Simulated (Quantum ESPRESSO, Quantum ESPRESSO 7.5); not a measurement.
# 1T-HfS2, 3 layers, AA stacking: a series in the field along the normal

Aim: how the results for 1T-HfS2, 3 layers, AA stacking change with the field along the normal.

Calculated with Quantum ESPRESSO 7.5; plane-wave DFT, PBE, GBRV ultrasoft pseudopotentials (geometry by pw.x at PBE-D3(BJ), GBRV ultrasoft).

### Step 1. Set-up

The cell holds 9 atoms: 6 S and 3 Hf. Cell: a = 3.640 Å, b = 3.640 Å, c = 33.036 Å, α = 90.0°, β = 90.0°, γ = 120.0°. It derives from HfS2. Vacuum lies along c.

Structure file:

```cif
data_structure
_symmetry_space_group_name_H-M 'P 1'
_symmetry_Int_Tables_number 1
_cell_length_a 3.6400
_cell_length_b 3.6400
_cell_length_c 33.0365
_cell_angle_alpha 90.000
_cell_angle_beta 90.000
_cell_angle_gamma 120.000
_cell_volume 379.08
loop_
_atom_site_label
_atom_site_type_symbol
_atom_site_fract_x
_atom_site_fract_y
_atom_site_fract_z
_atom_site_occupancy
S1 S 0.66667 0.33333 0.25729 1
Hf2 Hf 0.00000 0.00000 0.30591 1
S3 S 0.33333 0.66667 0.35452 1
S4 S 0.66667 0.33333 0.45138 1
Hf5 Hf 0.00000 0.00000 0.50000 1
S6 S 0.33333 0.66667 0.54862 1
S7 S 0.66667 0.33333 0.64548 1
Hf8 Hf 0.00000 0.00000 0.69409 1
S9 S 0.33333 0.66667 0.74271 1
```

Set-up: Cell and atoms are relaxed without a field with a D3(BJ) correction and then held. Sawtooth field with dipole correction, 17 Å of vacuum in the starting cell, Fermi-Dirac smearing of 0.002 Ry; bands along a path at each field.

Members -0.05, 0.1, -0.1, 0.2, -0.2, 0.3 and -0.3 took the same steps and show in the table alone.

### Step 2. Variable-cell relaxation of the reference

What the set-up leaves free in this member is relaxed.

ref.relax.in reads:

```
&control
  prefix = 'ref.relax'
  outdir = './out'
  pseudo_dir = './pseudo'
  nstep = 80
  forc_conv_thr = 0.0004
  calculation = 'vc-relax'
  etot_conv_thr = 1e-06
/
&system
  ibrav = 0
  nat = 9
  ntyp = 2
  ecutwfc = 50
  ecutrho = 250
  vdw_corr = 'grimme-d3'
  dftd3_version = 4
  occupations = 'smearing'
  smearing = 'fd'
  degauss = 0.004
/
&electrons
  conv_thr = 1e-09
  mixing_beta = 0.4
  electron_maxstep = 120
  mixing_mode = 'plain'
/
&ions
/
&cell
  cell_dofree = '2Dxy'
  press_conv_thr = 0.3
/
ATOMIC_SPECIES
  S   32.0600  s_pbe_v1.4.uspp.F.UPF
  Hf  178.4900  hf_pbe_v1.uspp.F.UPF
CELL_PARAMETERS angstrom
  3.64000000000000 0.00000000000000 0.00000000000000
  -1.82000000000000 3.15233246977536 0.00000000000000
  0.00000000000000 0.00000000000000 33.03647757222524
ATOMIC_POSITIONS crystal
  S   0.666666666700 0.333333333300 0.257291352609
  Hf  0.000000000000 0.000000000000 0.305906692785
  S   0.333333333300 0.666666666700 0.354522032960
  S   0.666666666700 0.333333333300 0.451384659825
  Hf  0.000000000000 0.000000000000 0.500000000000
  S   0.333333333300 0.666666666700 0.548615340175
  S   0.666666666700 0.333333333300 0.645477967040
  Hf  0.000000000000 0.000000000000 0.694093307215
  S   0.333333333300 0.666666666700 0.742708647391
K_POINTS automatic
  12 12 1 0 0 0
```

Launch:

```
$ OMP_NUM_THREADS=1 mpirun -n 4 pw.x -nk 4 -in ref.relax.in > ref.relax.out
```

Log:

```text
Program PWSCF v.7.5 starts
[citation notice left out]

     Parallel version (MPI & OpenMP), running on       4 processor cores
     Number of MPI processes:                 4
     Threads/MPI process:                     1

     MPI processes distributed on     1 nodes
[...]
Current dimensions of program PWSCF are:
     Max number of different atomic species (ntypx) = 10
     Max number of k-points (npk) =  40000
     Max angular momentum in pseudopotentials (lmaxx) =  4
     Message from routine setup:
     using ibrav=0 with symmetry is DISCOURAGED, use correct ibrav instead

     K-points division:     npool     =       4
     Subspace diagonalization in iterative solution of the eigenvalue problem:
     a serial algorithm will be used

     G-vector sticks info
     --------------------
     sticks:   dense  smooth     PW     G-vecs:    dense   smooth      PW
     Sum         817     649    199               170835   122321   19791

     Using Slab Decomposition

     bravais-lattice index     =            0
     lattice parameter (alat)  =       6.8786  a.u.
     unit-cell volume          =    2558.1366 (a.u.)^3
     number of atoms/cell      =            9
     number of atomic types    =            2
     number of electrons       =        72.00
     number of Kohn-Sham states=           43
     kinetic-energy cutoff     =      50.0000  Ry
     charge density cutoff     =     250.0000  Ry
     scf convergence threshold =      1.0E-09
     mixing beta               =       0.4000
     number of iterations used =            8  plain     mixing
     energy convergence thresh.=      1.0E-06
     force convergence thresh. =      4.0E-04
     press convergence thresh. =      3.0E-01
     Exchange-correlation= SLA  PW   PBE  PBE
                           (   1   4   3   4   0   0   0)
     nstep                     =           80

     celldm(1)=   6.878603  celldm(2)=   0.000000  celldm(3)=   0.000000
     celldm(4)=   0.000000  celldm(5)=   0.000000  celldm(6)=   0.000000

     crystal axes: (cart. coord. in units of alat)
               a(1) = (   1.000000   0.000000   0.000000 )
               a(2) = (  -0.500000   0.866025   0.000000 )
               a(3) = (   0.000000   0.000000   9.075955 )

     reciprocal axes: (cart. coord. in units 2 pi/alat)
               b(1) = (  1.000000  0.577350 -0.000000 )
               b(2) = (  0.000000  1.154701  0.000000 )
               b(3) = (  0.000000 -0.000000  0.110181 )

     PseudoPot. # 1 for S  read from file:
     ./pseudo/s_pbe_v1.4.uspp.F.UPF
     Pseudo is Ultrasoft + core correction, Zval =  6.0
     Generated by new atomic code, or converted to UPF format
     Using radial grid of  907 points,  6 beta functions with:
                l(1) =   0
                l(2) =   0
                l(3) =   1
                l(4) =   1
                l(5) =   2
                l(6) =   2
     Q(r) pseudized with  8 coefficients,  rinner =    1.300   1.300   1.300
                                                       1.300   1.300

     PseudoPot. # 2 for Hf read from file:
     ./pseudo/hf_pbe_v1.uspp.F.UPF
     Pseudo is Ultrasoft + core correction, Zval = 12.0
     Generated by new atomic code, or converted to UPF format
     Using radial grid of  921 points,  8 beta functions with:
                l(1) =   0
                l(2) =   0
                l(3) =   0
                l(4) =   1
                l(5) =   1
                l(6) =   2
                l(7) =   2
                l(8) =   3
     Q(r) pseudized with  6 coefficients,  rinner =    1.200   1.200   1.200
                                                       1.200   1.200   1.200
                                                       1.200

     atomic species   valence    mass     pseudopotential
     S                 6.00    32.06000     S ( 1.00)
     Hf               12.00   178.49000     Hf( 1.00)

     12 Sym. Ops., with inversion, found

   Cartesian axes

     site n.     atom                  positions (alat units)
         1        S      tau(   1) = (   0.5000000   0.2886751   2.3351648  )
         2        Hf     tau(   2) = (   0.0000000   0.0000000   2.7763955  )
         3        S      tau(   3) = (  -0.0000000   0.5773503   3.2176262  )
         4        S      tau(   4) = (   0.5000000   0.2886751   4.0967470  )
         5        Hf     tau(   5) = (   0.0000000   0.0000000   4.5379777  )
         6        S      tau(   6) = (  -0.0000000   0.5773503   4.9792083  )
         7        S      tau(   7) = (   0.5000000   0.2886751   5.8583292  )
         8        Hf     tau(   8) = (   0.0000000   0.0000000   6.2995599  )
         9        S      tau(   9) = (  -0.0000000   0.5773503   6.7407905  )

     --------------------------------------------
     DFT-D3 Dispersion Correction (3-body terms):
     --------------------------------------------
       Reference C6 values for interpolation:

         atom   Coordination number   C6
         S          0.000           268.01
         S          0.995           261.99
         S          1.990           251.62
         Hf         0.000          2882.48
         Hf         1.925          1560.77
         Hf         3.884           841.95

       Values used:

         atom   Coordination number  R0_AB[au]  C6      C8
         S          3.061            3.128    251.62  12327.26
         Hf         8.961            4.011    841.95 170130.07
         S          3.100            3.128    251.62  12327.26
         S          3.101            3.128    251.62  12327.26
         Hf         8.973            4.011    841.95 170130.07
         S          3.101            3.128    251.62  12327.26
         S          3.100            3.128    251.62  12327.26
         Hf         8.961            4.011    841.95 170130.07
         S          3.061            3.128    251.62  12327.26

         Molecular C6 ( Ry / a.u.^6 ) =     33122.74

     number of k points=    19  Fermi-Dirac smearing, width (Ry)=  0.0040
                       cart. coord. in units 2pi/alat
        k(    1) = (   0.0000000   0.0000000   0.0000000), wk =   0.0138889
        k(    2) = (   0.0000000   0.0962250   0.0000000), wk =   0.0833333
        k(    3) = (   0.0000000   0.1924501   0.0000000), wk =   0.0833333
        k(    4) = (   0.0000000   0.2886751   0.0000000), wk =   0.0833333
        k(    5) = (   0.0000000   0.3849002   0.0000000), wk =   0.0833333
        k(    6) = (   0.0000000   0.4811252   0.0000000), wk =   0.0833333
        k(    7) = (   0.0000000  -0.5773503   0.0000000), wk =   0.0416667
[...]
enthalpy           new  =    -622.6982053890 Ry

     CASE: enthalpy          _new < enthalpy          _old

     new trust radius        =       0.1020049702 bohr
     new conv_thr            =       0.0000000008 Ry

     new unit-cell volume =   2461.31468 a.u.^3 (   364.72921 Ang^3 )
     density =      3.31366 g/cm^3

CELL_PARAMETERS (angstrom)
   3.570451079   0.000000000   0.000000000
  -1.785225540   3.092101338   0.000000000
   0.000000000   0.000000000  33.036477572

ATOMIC_POSITIONS (crystal)
S                0.6666666667        0.3333333333        0.2612507328
Hf              -0.0000000000       -0.0000000000        0.3060257277
S                0.3333333333        0.6666666667        0.3507698255
S                0.6666666667        0.3333333333        0.4551725108
Hf               0.0000000000        0.0000000000        0.5000000000
S                0.3333333333        0.6666666667        0.5448274892
S                0.6666666667        0.3333333333        0.6492301745
Hf               0.0000000000        0.0000000000        0.6939742723
S                0.3333333333        0.6666666667        0.7387492672

[...]
NEW-OLD atomic charge density approx. for the potential
     New effective cutoffs (rho, wfc):  259.56   51.95

     Check: negative core charge=   -0.000005

     negative rho (up, down):  3.489E-01 0.000E+00

     total cpu time spent up to now is      328.6 secs

     per-process dynamical memory:   226.6 Mb

[...]
!    total energy              =    -622.70741758 Ry
[...]
Total force =     0.004012     Total SCF correction =     0.000080
[...]
number of bfgs steps    =   3
[...]
new trust radius        =       0.0185004102 bohr
[...]
!    total energy              =    -622.70795136 Ry
[...]
Total force =     0.008131     Total SCF correction =     0.000019
[...]
number of bfgs steps    =   4
[...]
new trust radius        =       0.0203504513 bohr
[...]
!    total energy              =    -622.71494173 Ry
[...]
Total force =     0.026304     Total SCF correction =     0.000024
[...]
number of bfgs steps    =  21
[...]
new trust radius        =       0.0480582320 bohr
[...]
Self-consistent Calculation

     iteration #  1     ecut=    50.00 Ry     beta= 0.40
     Davidson diagonalization with overlap
     ethr =  1.00E-06,  avg # of iterations = 15.5

     negative rho (up, down):  3.511E-01 0.000E+00

     total cpu time spent up to now is     2624.9 secs

     total energy              =    -622.70500596 Ry
     estimated scf accuracy    <       0.02186862 Ry

[...]
iteration # 11     ecut=    50.00 Ry     beta= 0.40
[...]
negative rho (up, down):  3.512E-01 0.000E+00

[...]
End of self-consistent calculation

          k = 0.0000 0.0000 0.0000 ( 15375 PWs)   bands (ev):

   -60.9534 -60.9534 -60.9446 -29.6299 -29.6299 -29.6275 -29.5150 -29.5150
   -29.5150 -29.5150 -29.5102 -29.5102 -12.1359 -12.0066 -11.9119 -10.7488
   -10.5557 -10.4058  -3.7043  -3.2717  -2.7790  -1.7946  -1.7946  -1.7357
    -1.7357  -1.7293  -1.7293  -0.6004   0.1037   0.8078   0.8078   0.8213
     0.8910   0.8910   0.9354   0.9354   2.9777   2.9777   3.0099   3.0099
     3.0224   3.0224   3.6972

          k =-0.0000 0.0969 0.0000 ( 15335 PWs)   bands (ev):

   -60.9529 -60.9529 -60.9442 -29.6272 -29.6272 -29.6248 -29.5289 -29.5289
   -29.5243 -29.5181 -29.5181 -29.5134 -12.0533 -11.9250 -11.8301 -10.7475
   -10.5611 -10.4190  -3.6095  -3.1978  -2.7165  -2.0065  -1.8905  -1.8728
    -1.7545  -1.6933  -1.6842  -0.3166   0.1625   0.3368   0.3880   0.4600
     0.5977   0.6910   0.7457   0.8877   2.9990   3.0357   3.0541   3.2315
     3.2639   3.2777   3.8282

          k =-0.0000 0.1938 0.0000 ( 15285 PWs)   bands (ev):

   -60.9517 -60.9517 -60.9429 -29.6199 -29.6199 -29.6174 -29.5667 -29.5667
   -29.5623 -29.5266 -29.5266 -29.5219 -11.8202 -11.6956 -11.6009 -10.7424
   -10.5749 -10.4542  -3.3496  -3.0240  -2.5916  -2.3736  -2.1258  -2.0576
    -1.6576  -1.5898  -1.5720  -0.7332  -0.6142  -0.6028   0.1190   0.2048
     0.3095   0.3746   0.4874   0.8579   2.8481   2.8781   2.8917   3.7691
     3.7895   3.7938   4.1560

          k =-0.0000 0.2906 0.0000 ( 15233 PWs)   bands (ev):

   -60.9499 -60.9499 -60.9412 -29.6191 -29.6191 -29.6154 -29.6085 -29.6085
   -29.6056 -29.5381 -29.5381 -29.5335 -11.4845 -11.3693 -11.2773 -10.7253
   -10.5857 -10.4949  -3.1076  -2.9113  -2.5803  -2.5608  -2.3461  -2.1449
    -1.6925  -1.5701  -1.4922  -1.4746  -1.4601  -1.2486  -0.1163  -0.0025
     0.0685   0.1424   0.3756   0.6373   2.5776   2.5998   2.6339   4.2695
     4.3073   4.3287   4.5151

          k =-0.0000 0.3875 0.0000 ( 15260 PWs)   bands (ev):

   -60.9482 -60.9482 -60.9394 -29.6687 -29.6687 -29.6651 -29.5992 -29.5992
   -29.5965 -29.5497 -29.5497 -29.5452 -11.1481 -11.0521 -10.9720 -10.6624
   -10.5532 -10.4919  -3.3519  -3.1739  -3.0429  -2.6590  -2.4840  -2.1613
    -1.9506  -1.5584  -1.5348  -1.4706  -1.4234  -1.2092  -0.3087  -0.2712
    -0.1472  -0.0697   0.0163   0.3431   2.3232   2.3727   2.4165   4.6717
     4.7172   4.7490   4.8597

          k =-0.0000 0.4844 0.0000 ( 15264 PWs)   bands (ev):

   -60.9470 -60.9470 -60.9382 -29.7052 -29.7052 -29.7019 -29.5918 -29.5918
   -29.5890 -29.5581 -29.5581 -29.5536 -10.9658 -10.8907 -10.8438 -10.5081
   -10.4211 -10.3794  -3.8116  -3.6953  -3.6388  -2.5947  -2.3476  -2.0470
    -1.6028  -1.5993  -1.5091  -1.4526  -1.3458  -1.2205  -0.7249  -0.3005
    -0.2998  -0.1660  -0.0800   0.0906   2.1776   2.2381   2.2767   4.9834
     5.0130   5.0288   5.0964

[...]
the Fermi energy is     1.5375 ev

!    total energy              =    -622.71582630 Ry
     estimated scf accuracy    <          1.1E-10 Ry
     smearing contrib. (-TS)   =      -0.00000023 Ry
     internal energy E=F+TS    =    -622.71582607 Ry

     The total energy is F=E-TS. E is the sum of the following terms:
     one-electron contribution =   -4222.16028377 Ry
     hartree contribution      =    2118.08798491 Ry
     xc contribution           =    -278.05777773 Ry
     ewald contribution        =    1759.60549858 Ry
     DFT-D3 Dispersion         =      -0.19124804 Ry

     convergence has been achieved in  11 iterations

     negative rho (up, down):  3.512E-01 0.000E+00

     Forces acting on atoms (cartesian axes, Ry/au):

     atom    1 type  1   force =     0.00000000    0.00000000   -0.00495835
     atom    2 type  2   force =    -0.00000000   -0.00000000   -0.00035136
     atom    3 type  1   force =     0.00000000    0.00000000    0.00478201
     atom    4 type  1   force =     0.00000000    0.00000000   -0.00707568
     atom    5 type  2   force =     0.00000000    0.00000000    0.00000000
     atom    6 type  1   force =     0.00000000    0.00000000    0.00707568
     atom    7 type  1   force =     0.00000000    0.00000000   -0.00478201
     atom    8 type  2   force =     0.00000000   -0.00000000    0.00035136
     atom    9 type  1   force =     0.00000000    0.00000000    0.00495835

     Total force =     0.013974     Total SCF correction =     0.000035

     Computing stress (Cartesian axis) and pressure

     negative rho (up, down):  3.512E-01 0.000E+00
          total   stress  (Ry/bohr**3)                   (kbar)     P=        4.40
   0.00002156  -0.00000000   0.00000000            3.17       -0.00        0.00
  -0.00000000   0.00002156   0.00000000           -0.00        3.17        0.00
   0.00000000   0.00000000   0.00004659            0.00        0.00        6.85

     Energy error            =      8.8E-04 Ry
     Gradient error          =      7.1E-03 Ry/Bohr
     Cell gradient error     =      3.2E+00 kbar

     number of scf cyc
```

It took 53 min on 4 MPI ranks of Arm Neoverse V2, shared host; peak memory 2 GiB; 3.6 h of CPU time.

Step by step (22 of 27):

| step | energy less that of the first step (eV) | largest force (eV/Å) | volume (Å³) |
| --- | --- | --- | --- |
| 1 | 0.0000 | 1.7775 | 379.08 |
| 2 | -0.4219 | 1.3336 | 374.27 |
| 3 | -0.7172 | 0.8042 | 369.60 |
| 5 | -0.8498 | 0.1149 | 366.09 |
| 6 | -0.8570 | 0.1285 | 367.59 |
| 7 | -0.8660 | 0.1166 | 369.85 |
| 8 | -0.8730 | 0.0660 | 373.24 |
| 10 | -0.8738 | 0.0482 | 373.95 |
| 11 | -0.8743 | 0.0623 | 373.98 |
| 12 | -0.8749 | 0.0775 | 373.98 |
| 13 | -0.8761 | 0.0944 | 373.98 |
| 15 | -0.8805 | 0.1367 | 373.95 |
| 16 | -0.8846 | 0.1653 | 373.94 |
| 17 | -0.8904 | 0.1989 | 373.94 |
| 18 | -0.8982 | 0.2462 | 373.83 |
| 20 | -0.9231 | 0.3855 | 373.71 |
| 21 | -0.9354 | 0.3990 | 373.67 |
| 22 | -0.9449 | 0.3298 | 373.77 |
| 23 | -0.9569 | 0.1819 | 373.99 |
| 25 | -0.9633 | 0.0095 | 373.96 |
| 26 | -0.9633 | 0.0054 | 373.92 |
| 27 | -0.9652 | 0.0053 | 373.92 |

| cell as run | before | after | change |
| --- | --- | --- | --- |
| a (Å) | 3.640 | 3.615 | -0.7 % |
| b (Å) | 3.640 | 3.615 | -0.7 % |

The atoms that moved most (Å, along periodic axes as changes of fractional coordinates times the final cell, across vacuum about the mean position):

| atom | dx | dy | dz | length |
| --- | --- | --- | --- | --- |
| S9 | 0.000 | 0.000 | -0.754 | 0.754 |
| S1 | 0.000 | 0.000 | 0.754 | 0.754 |
| Hf2 | 0.000 | 0.000 | 0.603 | 0.603 |
| Hf8 | 0.000 | 0.000 | -0.603 | 0.603 |
| S7 | 0.000 | 0.000 | -0.449 | 0.449 |
| S3 | 0.000 | 0.000 | 0.449 | 0.449 |
| S6 | 0.000 | 0.000 | -0.155 | 0.155 |
| S4 | 0.000 | 0.000 | 0.155 | 0.155 |

 The last row is no step: it is a fresh SCF in the final cell with a new plane-wave basis, -2 meV from the row before.

Read from the output:

- free energy: -8472.4887 eV
- Fermi energy: 1.522 eV

(Part 1 of 4 ends here.)

[Logs are printed without paths, hosts, clocks, repeated set-up lines and the standing remarks that a program may print on its own settings, such as how far it seeks lower states.]

[Hosts, paths, dates, database ids (printed as entryN), source tags and the programs' standing remarks are cut or masked in the printed files.]

[Maps of the electrostatic potential energy from the unnamed code leave out the sawtooth potential of an applied field or a dipole correction, so their vacuum need not be flat; planar profiles and work functions include it.]
